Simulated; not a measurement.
Records of electronic-structure calculations.

K3Ti2Cu3, from a guessed structure to a relaxed one. Symmetry: Pmmm, No. 47, orthorhombic system. The conventional cell has a = 2.929 Å, b = 5.128 Å, c = 10.840 Å, α = 90.00°, β = 90.00°, γ = 90.00°. Nearest to Cu lie 4 Ti at 2.66 Å and 2 Cu at 2.93 Å and 4 K at 2.95 Å. Nearest to Cu lie 2 Cu at 2.93 Å and 4 Ti at 3.00 Å and 4 K at 3.06 to 3.10 Å. Nearest to Ti lie 6 Cu at 2.66 to 3.00 Å and 2 Ti at 2.93 Å. K has 6 K at 2.93 to 2.95 Å and 4 Cu at 3.06 Å nearest. Nearest to K lie 2 K at 2.93 Å and 8 Cu at 2.95 to 3.10 Å. Nearest to K lie 6 K at 2.93 to 2.95 Å. Farther neighbours are not listed. The calculation used DFT, PBEsol, plane-wave PAW, files of the set soft_1, scalar-relativistic, ferromagnetic start, cell and ions relaxed at zero pressure; PAW set soft_1, with cutoff 420 eV, 6×6×3 k-mesh, Fermi-Dirac occupations, smearing width 0.05 eV, collinear spin, PAW set soft 1, starting moments 0.6 0.6 0.6 1 1 0 0 0 μB. The space group, relaxed is Pmmm and the conventional cell is a = 2.929, b = 5.128, c = 10.840 Å; α = 90.0°, β = 90.0°, γ = 90.0°. The volume per atom is 20.35 Å³ (guess 30.35). The total moment is 0.00 μB in the cell of 8 atoms. It took 1 run, 5.7 min in all on 4 threads of Intel Xeon at 2.60GHz (Ice Lake), shared host (the runs of this entry). K3Ti2Cu3 relaxes to Pmmm with a = 2.929, b = 5.128 and c = 10.840 Å. The guessed volume was 49 % too large. The program's warnings: seeded moment not kept.

[Hosts, paths, dates, database ids (printed as entryN), source tags and the programs' standing remarks are cut or masked in the printed files.]
